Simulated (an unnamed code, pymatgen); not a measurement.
# An unknown phase: cell and symmetry from its lines

The list is the powder pattern of one crystalline phase, taken with X-rays of λ = 0.4592 Å. Its formula is SnMo. Its calculated density is 10.05 g/cm³.

Simulated with pymatgen: kinematic powder X-ray diffraction, neutral independent atoms without anomalous dispersion, Lorentz-polarisation factor of an unpolarised beam without monochromator; isotropic B of 0.92 Å² (Sn) and 1.32 Å² (Mo). The library's third form-factor coefficient of Sn was corrected from 2.118 to 2.78. Listed are lines of intensity 0.1 or more between 2° and 20°, the first 20.

```csv
2θ (°),I
5.690,0.8
7.985,0.6
8.028,1.4
9.811,0.7
11.331,25.4
11.332,100.0
11.394,23.5
12.688,0.2
12.730,1.2
13.878,0.4
13.929,0.6
15.009,0.4
15.045,0.8
16.010,8.7
16.096,16.0
17.126,0.3
17.934,0.4
17.971,0.2
17.991,0.5
18.050,0.4
```

Q: What are the crystal system, the lattice parameters and the possible space groups?

The lines index on orthorhombic axes, where 1/d² = h²/a² + k²/b² + l²/c². Least squares over the listed lines gives 1/a² = 0.046221, 1/b² = 0.091971 and 1/c² = 0.046730 Å⁻².

| 2θ (°) | 1/d² obs | hkl | 1/d² calc |
| --- | --- | --- | --- |
| 5.690 | 0.04673 | 001 | 0.04673 |
| 7.985 | 0.09196 | 010 | 0.09197 |
| 8.028 | 0.09295 | 101 | 0.09295 |
| 9.811 | 0.13871 | 011 | 0.13870 |
| 11.331 | 0.18487 | 200 | 0.18488 |
| 11.332 | 0.18490 | 111 | 0.18492 |
| 11.394 | 0.18693 | 002 | 0.18692 |
| 12.688 | 0.23161 | 201 | 0.23161 |
| 12.730 | 0.23314 | 102 | 0.23314 |
| 13.878 | 0.27687 | 210 | 0.27686 |
| 13.929 | 0.27890 | 012 | 0.27889 |
| 15.009 | 0.32357 | 211 | 0.32358 |
| 15.045 | 0.32512 | 112 | 0.32511 |
| 16.010 | 0.36788 | 020 | 0.36788 |
| 16.096 | 0.37182 | 202 | 0.37180 |
| 17.126 | 0.42056 | 003 | 0.42057 |
| 17.934 | 0.46085 | 121 | 0.46083 |
| 17.971 | 0.46273 | 301 | 0.46272 |
| 17.991 | 0.46376 | 212 | 0.46377 |
| 18.050 | 0.46678 | 103 | 0.46679 |

Cell: a = 4.651 Å, b = 3.297 Å, c = 4.626 Å; volume 71.0 Å³. The axes may be named in another order, which changes the symbols below.

In the true structure no condition holds for general hkl: the lattice is primitive. Further conditions: hk0: h=2n (conditions on zones mark glide planes, those on rows screw axes). Absences alone leave P2_1ma, Pm2a and Pmma; intensities must choose among them.

Z = ρV/(1.6605 M) = 10.05 × 71.0/(1.6605 × 214.65) = 2.00, so Z = 2.

The structure behind the pattern is SnMo in Pmma (no. 51):

```
site  atom    x    y       z
  2f    Sn  3/4  1/2  0.2529
  2e    Mo  3/4    0  0.7794
```

The structure is made up (other elements in a known structure type) and was relaxed with DFT (PBEsol) in that symmetry; it need not be stable. For this simulation it was changed by hand, without relaxation: the Sn site 1 is moved by 0.0774 Å.

Measured cost of the runs behind these results (SnMo), all on 4 threads of Arm Neoverse V2, shared host:

| program | run | level | atoms | k-mesh | cutoff | wall time |
| --- | --- | --- | --- | --- | --- | --- |
| pymatgen | X-ray powder pattern | – | – | – | – | 1.1 s |
| unnamed code | cell relaxation | PBEsol | 4 | 6×9×5 | 420 eV | 21 s |

[Logs are printed without paths, hosts, clocks, repeated set-up lines and the standing remarks that a program may print on its own settings, such as how far it seeks lower states.]

[A formula made up here can match a known compound.]
